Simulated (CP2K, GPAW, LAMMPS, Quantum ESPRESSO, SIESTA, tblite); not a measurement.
# CP2K on amorphous 59Ga2O3-41P2O5 (mol %) (128 atoms): settings against a plane-wave reference, part 2 of 3

Aim: run amorphous 59Ga2O3-41P2O5 (mol %) (128 atoms) in CP2K and see how near its forces come to a plane-wave reference.

Program: CP2K 2026.2; the method stands at each step. Banners, paths, timers and routine set-up lines are dropped from the logs unmarked, and long logs keep their key lines alone; longer cuts are marked.

So far. Step 2 (PBE, DZVP-MOLOPT-SR, 800/50 Ry, diagonalisation): Forces lie 9.5 % from the reference's. Step 3 (PBE, DZVP-MOLOPT-SR, 800/50 Ry, SIGN filter 1e-05, SCF …): Against the first run (9.5 %), the force difference from the reference is 28 % (10 SCF steps against 16).

## 4. PBE, DZVP-MOLOPT-SR, 800/50 Ry, SIGN filter 1e-06, SCF 1e-06

Method: Kohn-Sham DFT, PBE, GTH-PBE pseudopotentials, Gaussian and plane waves, DZVP-MOLOPT-SR-GTH, linear-scaling purification of the density matrix.

input.inp reads:

```
&GLOBAL
  PROJECT cell
  RUN_TYPE ENERGY_FORCE
  PRINT_LEVEL LOW
&END GLOBAL
&FORCE_EVAL
  METHOD QS
  STRESS_TENSOR ANALYTICAL
  &DFT
    BASIS_SET_FILE_NAME BASIS_MOLOPT
    POTENTIAL_FILE_NAME GTH_POTENTIALS
    &MGRID
      CUTOFF 800
      REL_CUTOFF 50
      NGRIDS 5
    &END MGRID
    &QS
      EPS_DEFAULT 1.0E-10
      LS_SCF T
    &END QS
    &LS_SCF
      PURIFICATION_METHOD SIGN
      EPS_FILTER 1.0E-06
      EPS_SCF 1.0E-06
      MAX_SCF 60
      S_PRECONDITIONER ATOMIC
      MIXING_FRACTION 0.45
      REPORT_ALL_SPARSITIES F
    &END LS_SCF
    &XC
      &XC_FUNCTIONAL PBE
      &END XC_FUNCTIONAL
    &END XC
    &PRINT
      &MULLIKEN ON
      &END MULLIKEN
    &END PRINT
  &END DFT
  &SUBSYS
    &CELL
      A 11.54471 0.00000 0.00000
      B 0.00000 11.54471 0.00000
      C 0.00000 0.00000 11.54471
    &END CELL
    &TOPOLOGY
      COORD_FILE_NAME structure.xyz
      COORD_FILE_FORMAT XYZ
    &END TOPOLOGY
    &KIND Ga
      BASIS_SET DZVP-MOLOPT-SR-GTH-q13
      POTENTIAL GTH-PBE-q13
    &END KIND
    &KIND P
      BASIS_SET DZVP-MOLOPT-SR-GTH-q5
      POTENTIAL GTH-PBE-q5
    &END KIND
    &KIND O
      BASIS_SET DZVP-MOLOPT-SR-GTH-q6
      POTENTIAL GTH-PBE-q6
    &END KIND
  &END SUBSYS
  &PRINT
    &FORCES ON
    &END FORCES
    &STRESS_TENSOR ON
    &END STRESS_TENSOR
  &END PRINT
&END FORCE_EVAL
```

structure.xyz reads:

```xyz
128

[... 128 atom lines left out: the same atoms as in the first run ...]
```

Run with:

```console
$ OMP_NUM_THREADS=1 mpirun -np 4 cp2k.psmp -i input.inp > output.txt
```

Numbers of over 12 decimals in the logs are rounded to 6 here.

Log:

```text
CP2K| version string:                                       CP2K version 2026.2
 CP2K| Input file name                                                 input.inp
 GLOBAL| Basis set file name                                        BASIS_MOLOPT
 GLOBAL| Potential file name                                      GTH_POTENTIALS
 GLOBAL| Run type                                                   ENERGY_FORCE
 GLOBAL| Total number of message passing processes                             4
 GLOBAL| Number of threads for this process                                    1
[... lines left out ...]
 Re-scaling the density matrix to get the right number of electrons
[... lines left out ...]
 Density matrix:  iter, mu, trace error:  1  -0.100000000  -147.000027217
 Density matrix:  iter, mu, trace error:  2  -0.090000000  -133.999985640
 Density matrix:  iter, mu, trace error:  3  -0.070000000  -105.999997681
[... lines left out ...]
 Density matrix:  iter, mu, trace error:  1   0.170000000    -0.000004935
[... lines left out ...]
 Density matrix:  iter, mu, trace error:  1   0.170000000     0.000000070
[... lines left out ...]
 SCF run converged in    17 steps.
[... lines left out ...]
     128     O        3          6.686192                             -0.686192
 # Total charge                            931.999744                  0.000256
 !-----------------------------------------------------------------------------!
 ENERGY| Total FORCE_EVAL ( QS ) energy [hartree]          -3407.013007
 FORCES| Atomic forces [hartree/bohr]
 FORCES|   Atom     x               y               z               |f|
 FORCES|      1  1.60125627E-02  1.14987751E-02  7.87728122E-04   1.97292805E-02
 FORCES|      2 -2.34146342E-05 -5.59785341E-03  2.22525947E-02   2.29459034E-02
 FORCES|      3 -1.08619345E-02 -3.43355452E-02  1.55913730E-03   3.60463895E-02
[...]
FORCES|    127  2.68738761E-02 -1.84885604E-03  8.79420510E-03   2.83365758E-02
 FORCES|    128 -4.53447714E-03 -5.75087802E-03  6.26438229E-03   9.63724891E-03
 FORCES| Sum    -3.81979450E-03  6.07379513E-04  2.22538812E-03
 FORCES| Total atomic force                                       4.46229673E-03
 STRESS| Analytical stress tensor [bar]
 STRESS|                        x                   y                   z
 STRESS|      x        1.83515782186E+04   3.36555797872E+03   4.15506119425E+03
 STRESS|      y        3.36555797872E+03  -7.02305727470E+03   1.55693056642E+03
 STRESS|      z        4.15506119425E+03   1.55693056642E+03   8.77580390449E+03
 STRESS| 1/3 Trace                                             6.70144161614E+03
```

Against the reference:

| Item | Value |
| --- | --- |
| r.m.s. force component | 1.035 eV/Å |
| r.m.s. difference of force components | 296.8 meV/Å |
| longest difference of force vectors | 2169 meV/Å |
| force difference over r.m.s. force | 28.5 % |
| slope of forces against the reference's | 0.9531 |
| correlation of force components | 0.9591 |
| pressure | 0.6701 GPa |
| pressure difference | 0.5811 GPa |
| energy less the same-level run's | 21.26 meV/atom |
| r.m.s. force difference from the same-level run | 281 meV/Å |

This run lies far from the reference in forces at the same functional.

Against the first run (9.5 %), the force difference from the reference is 28 %.

## 5. PBE, SZV-MOLOPT-SR, 800/50 Ry, OT DIIS

Method: Kohn-Sham DFT, PBE, GTH-PBE pseudopotentials, Gaussian and plane waves, SZV-MOLOPT-SR-GTH, orbital transformation.

input.inp reads:

```
&GLOBAL
  PROJECT cell
  RUN_TYPE ENERGY_FORCE
  PRINT_LEVEL LOW
&END GLOBAL
&FORCE_EVAL
  METHOD QS
  STRESS_TENSOR ANALYTICAL
  &DFT
    BASIS_SET_FILE_NAME BASIS_MOLOPT
    POTENTIAL_FILE_NAME GTH_POTENTIALS
    &MGRID
      CUTOFF 800
      REL_CUTOFF 50
      NGRIDS 5
    &END MGRID
    &QS
      EPS_DEFAULT 1.0E-12
    &END QS
    &SCF
      SCF_GUESS ATOMIC
      EPS_SCF 1.0E-06
      MAX_SCF 30
      &OT
        MINIMIZER DIIS
        PRECONDITIONER FULL_ALL
        ENERGY_GAP 0.001
      &END OT
      &OUTER_SCF
        EPS_SCF 1.0E-06
        MAX_SCF 8
      &END OUTER_SCF
      &PRINT
        &RESTART OFF
        &END RESTART
      &END PRINT
    &END SCF
    &XC
      &XC_FUNCTIONAL PBE
      &END XC_FUNCTIONAL
    &END XC
    &PRINT
      &MULLIKEN ON
      &END MULLIKEN
      &HIRSHFELD ON
        SHAPE_FUNCTION DENSITY
      &END HIRSHFELD
      &MO_CUBES
        NHOMO 1
        NLUMO 4
        WRITE_CUBE F
      &END MO_CUBES
    &END PRINT
  &END DFT
  &SUBSYS
    &CELL
      A 11.54471 0.00000 0.00000
      B 0.00000 11.54471 0.00000
      C 0.00000 0.00000 11.54471
    &END CELL
    &COORD
      Ga 2.33157 9.30515 8.85930
      Ga 10.33609 4.61523 2.39807
      Ga 6.82823 1.30224 9.51261
      Ga 7.77744 3.89195 10.90179
      Ga 8.25631 5.20678 8.28876
      Ga 6.90859 4.39576 3.23183
      Ga 3.25238 0.29474 3.06581
      Ga 5.09364 3.85443 8.70344
      Ga 1.96399 2.95706 9.73311
      Ga 4.39877 5.55843 3.72455
      Ga 6.01364 6.11027 6.36137
      Ga 11.52393 2.57378 5.56501
      Ga 10.29707 2.24348 9.22849
      Ga 10.88608 5.00879 10.62714
      Ga 0.09490 4.70216 7.82177
      Ga 8.00383 10.57103 2.22074
      Ga 4.07967 7.94992 11.29996
      Ga 7.53119 7.32523 2.83538
      Ga 6.93699 10.29095 5.10311
      Ga 10.53478 9.14988 2.02263
[... 104 atom lines left out ...]
      O 10.83194 2.98200 7.46966
      O 1.73482 11.31797 4.26912
      O 2.35512 7.10485 0.44944
      O 10.46251 5.93652 8.76359
    &END COORD
    &KIND Ga
      BASIS_SET SZV-MOLOPT-SR-GTH-q13
      POTENTIAL GTH-PBE-q13
    &END KIND
    &KIND P
      BASIS_SET SZV-MOLOPT-SR-GTH-q5
      POTENTIAL GTH-PBE-q5
    &END KIND
    &KIND O
      BASIS_SET SZV-MOLOPT-SR-GTH-q6
      POTENTIAL GTH-PBE-q6
    &END KIND
  &END SUBSYS
  &PRINT
    &FORCES ON
    &END FORCES
    &STRESS_TENSOR ON
    &END STRESS_TENSOR
  &END PRINT
&END FORCE_EVAL
```

Run with:

```console
$ OMP_NUM_THREADS=2 cp2k.psmp -i input.inp > output.txt
```

Log:

```text
CP2K| version string:                                       CP2K version 2026.2
 CP2K| Input file name                                                 input.inp
 GLOBAL| Basis set file name                                        BASIS_MOLOPT
 GLOBAL| Potential file name                                      GTH_POTENTIALS
[... lines left out ...]
  Total energy:                                             -3396.833508
[... lines left out ...]
  Step     Update method    Convergence         Total energy    Change
[... lines left out ...]
  *** SCF run converged in     7 steps ***
[... lines left out ...]
  Total energy:                                             -3396.837252
[... lines left out ...]
  outer SCF loop converged in   2 iterations or   37 steps
[... lines left out ...]
 Fermi Energy [eV] :    5.104064
[... lines left out ...]
 OT| Eigensolver reached convergence in 69 iterations
[... lines left out ...]
 ENERGY| Total FORCE_EVAL ( QS ) energy [hartree]          -3396.837252
[... lines left out ...]
 FORCES|      1  1.06791401E-02  8.96296023E-03  6.13392738E-03   1.52316695E-02
 FORCES|      2  1.29739896E-02 -8.66450828E-03  1.27743374E-02   2.01638738E-02
 FORCES|      3 -9.51627069E-03 -2.63685608E-02 -8.33655416E-03   2.92465134E-02
[...]
FORCES|    127  1.82553728E-01  1.51567295E-02 -1.24012938E-02   1.83601149E-01
 FORCES|    128 -1.19287976E-02 -1.39089173E-03  8.09228403E-03   1.44815694E-02
 FORCES| Sum    -3.71844394E-03  1.16096003E-03  2.29607593E-03
 FORCES| Total atomic force                                       4.52179369E-03
 STRESS| Analytical stress tensor [bar]
 STRESS|                        x                   y                   z
 STRESS|      x        3.19056062601E+05   1.19647693115E+04   7.36268284871E+02
 STRESS|      y        1.19647693115E+04   3.21659593829E+05   5.77404639822E+03
 STRESS|      z        7.36268284871E+02   5.77404639822E+03   3.20095624279E+05
 STRESS| 1/3 Trace                                             3.20270426903E+05
```

Hardware: 2 threads.

Numbers from this run, and their distance from the reference:

```
r.m.s. force component                           : 3.844 eV/Å
r.m.s. difference of force components            : 3034 meV/Å
longest difference of force vectors              : 8191 meV/Å
force difference over r.m.s. force               : 291.3 %
slope of forces against the reference's          : 3.068
correlation of force components                  : 0.8312
gap (highest filled to lowest empty level) : 0.918 eV
gap difference                                   : -0.618 eV
pressure                                         : 32.03 GPa
pressure difference                              : 31.94 GPa
```

This is a coarse setting, run to see what it loses.

Against the first run (9.5 %), the force difference from the reference is 291 % (37 SCF steps against 16).

The difference per atom is largest on O (5.8 eV/Å on average, against 1.7 on P).

## 6. PBE, DZVP-MOLOPT-SR, 800/50 Ry, SIGN filter 1e-04, SCF 1e-05

Method: Kohn-Sham DFT, PBE, GTH-PBE pseudopotentials, Gaussian and plane waves, DZVP-MOLOPT-SR-GTH, linear-scaling purification of the density matrix.

input.inp reads:

```
&GLOBAL
  PROJECT cell
  RUN_TYPE ENERGY_FORCE
  PRINT_LEVEL LOW
&END GLOBAL
&FORCE_EVAL
  METHOD QS
  STRESS_TENSOR ANALYTICAL
  &DFT
    BASIS_SET_FILE_NAME BASIS_MOLOPT
    POTENTIAL_FILE_NAME GTH_POTENTIALS
    &MGRID
      CUTOFF 800
      REL_CUTOFF 50
      NGRIDS 5
    &END MGRID
    &QS
      EPS_DEFAULT 1.0E-10
      LS_SCF T
    &END QS
    &LS_SCF
      PURIFICATION_METHOD SIGN
      EPS_FILTER 1.0E-04
      EPS_SCF 1.0E-05
      MAX_SCF 60
      S_PRECONDITIONER ATOMIC
      MIXING_FRACTION 0.45
      REPORT_ALL_SPARSITIES F
    &END LS_SCF
    &XC
      &XC_FUNCTIONAL PBE
      &END XC_FUNCTIONAL
    &END XC
    &PRINT
      &MULLIKEN ON
      &END MULLIKEN
    &END PRINT
  &END DFT
  &SUBSYS
    &CELL
      A 11.54471 0.00000 0.00000
      B 0.00000 11.54471 0.00000
      C 0.00000 0.00000 11.54471
    &END CELL
    &COORD
[... 128 atom lines left out: the same atoms as in the first run ...]
    &END COORD
    &KIND Ga
      BASIS_SET DZVP-MOLOPT-SR-GTH-q13
      POTENTIAL GTH-PBE-q13
    &END KIND
    &KIND P
      BASIS_SET DZVP-MOLOPT-SR-GTH-q5
      POTENTIAL GTH-PBE-q5
    &END KIND
    &KIND O
      BASIS_SET DZVP-MOLOPT-SR-GTH-q6
      POTENTIAL GTH-PBE-q6
    &END KIND
  &END SUBSYS
  &PRINT
    &FORCES ON
    &END FORCES
    &STRESS_TENSOR ON
    &END STRESS_TENSOR
  &END PRINT
&END FORCE_EVAL
```

Run with:

```console
$ OMP_NUM_THREADS=1 mpirun -np 4 cp2k.psmp -i input.inp > output.txt
```

Log:

```text
CP2K| version string:                                       CP2K version 2026.2
 CP2K| Input file name                                                 input.inp
 GLOBAL| Basis set file name                                        BASIS_MOLOPT
 GLOBAL| Potential file name                                      GTH_POTENTIALS
 GLOBAL| Run type                                                   ENERGY_FORCE
 GLOBAL| Total number of message passing processes                             4
 GLOBAL| Number of threads for this process                                    1
 TOTAL NUMBERS AND MAXIMUM NUMBERS
  Total number of            - Atomic kinds:                                   3
                             - Atoms:                                        128
[... lines left out ...]
 Re-scaling the density matrix to get the right number of electrons
[... lines left out ...]
 Density matrix:  iter, mu, trace error:  1  -0.100000000  -147.003107655
[... lines left out ...]
 Density matrix:  iter, mu, trace error:  2  -0.090000000  -133.997970907
[... lines left out ...]
 Density matrix:  iter, mu, trace error:  3  -0.070000000  -105.982855900
[... lines left out ...]
 Density matrix:  iter, mu, trace error:  1   0.170000000     0.003517792
[... lines left out ...]
 Density matrix:  iter, mu, trace error:  1   0.170000000     0.000804298
[... lines left out ...]
 SCF run converged in     7 steps.
 !-----------------------------------------------------------------------------!
                     Mulliken Population Analysis
 #  Atom  Element  Kind  Atomic population                           Net charge
       1     Ga       1         12.157732                              0.842268
       2     Ga       1         12.078803                              0.921197
       3     Ga       1         12.121048                              0.878952
[...]
127     O        3          6.385177                             -0.385177
     128     O        3          6.687248                             -0.687248
 # Total charge                            931.954300                  0.045700
 !-----------------------------------------------------------------------------!
 ENERGY| Total FORCE_EVAL ( QS ) energy [hartree]          -3406.999232
 FORCES| Atomic forces [hartree/bohr]
 FORCES|   Atom     x               y               z               |f|
 FORCES|      1  2.04525553E-02  1.19578010E-02  1.72808131E-03   2.37546267E-02
 FORCES|      2  1.30237319E-02 -1.28124710E-02  1.99259678E-02   2.70337048E-02
 FORCES|      3 -1.26551319E-02 -3.26202825E-02  3.87313119E-03   3.52027888E-02
[...]
FORCES|    127  2.32691164E-02 -2.55030211E-03  1.03077044E-02   2.55774235E-02
 FORCES|    128 -6.07506402E-03 -6.22922525E-03  7.63692347E-03   1.15772298E-02
 FORCES| Sum    -3.76185305E-03  4.66815300E-04  2.21122570E-03
 FORCES| Total atomic force                                       4.38850475E-03
 STRESS| Analytical stress tensor [bar]
 STRESS|                        x                   y                   z
 STRESS|      x        1.67824946898E+04   1.84627972941E+03   2.17604394721E+03
 STRESS|      y        1.84627972941E+03  -1.28738105973E+04  -4.94700216169E+01
 STRESS|      z        2.17604394721E+03  -4.94700216169E+01   7.35792866012E+03
 STRESS| 1/3 Trace                                             3.75553758419E+03
```

Against the reference:

| Quantity | Value |
| --- | --- |
| r.m.s. force component | 1.035 eV/Å |
| r.m.s. difference of force components | 264.9 meV/Å |
| longest difference of force vectors | 1719 meV/Å |
| force difference over r.m.s. force | 25.43 % |
| slope of forces against the reference's | 0.9613 |
| correlation of force components | 0.9675 |
| pressure | 0.3756 GPa |
| pressure difference | 0.2866 GPa |
| energy less the same-level run's | 24.19 meV/atom |
| r.m.s. force difference from the same-level run | 248.3 meV/Å |

This is a coarse setting, run to see what it loses.

Against the first run (9.5 %), the force difference from the reference is 25 % (7 SCF steps against 16).

(Part 2 of 3 ends here.)

[Also dropped from logs without a mark: logging warnings of Python, and SIESTA's first energy breakdown and zero terms.]

[Logs are printed without paths, hosts, clocks, repeated set-up lines and the standing remarks that a program may print on its own settings, such as how far it seeks lower states.]

[Hosts, paths, dates, database ids (printed as entryN), source tags and the programs' standing remarks are cut or masked in the printed files.]

[This study's Quantum ESPRESSO runs used version 7.5.]
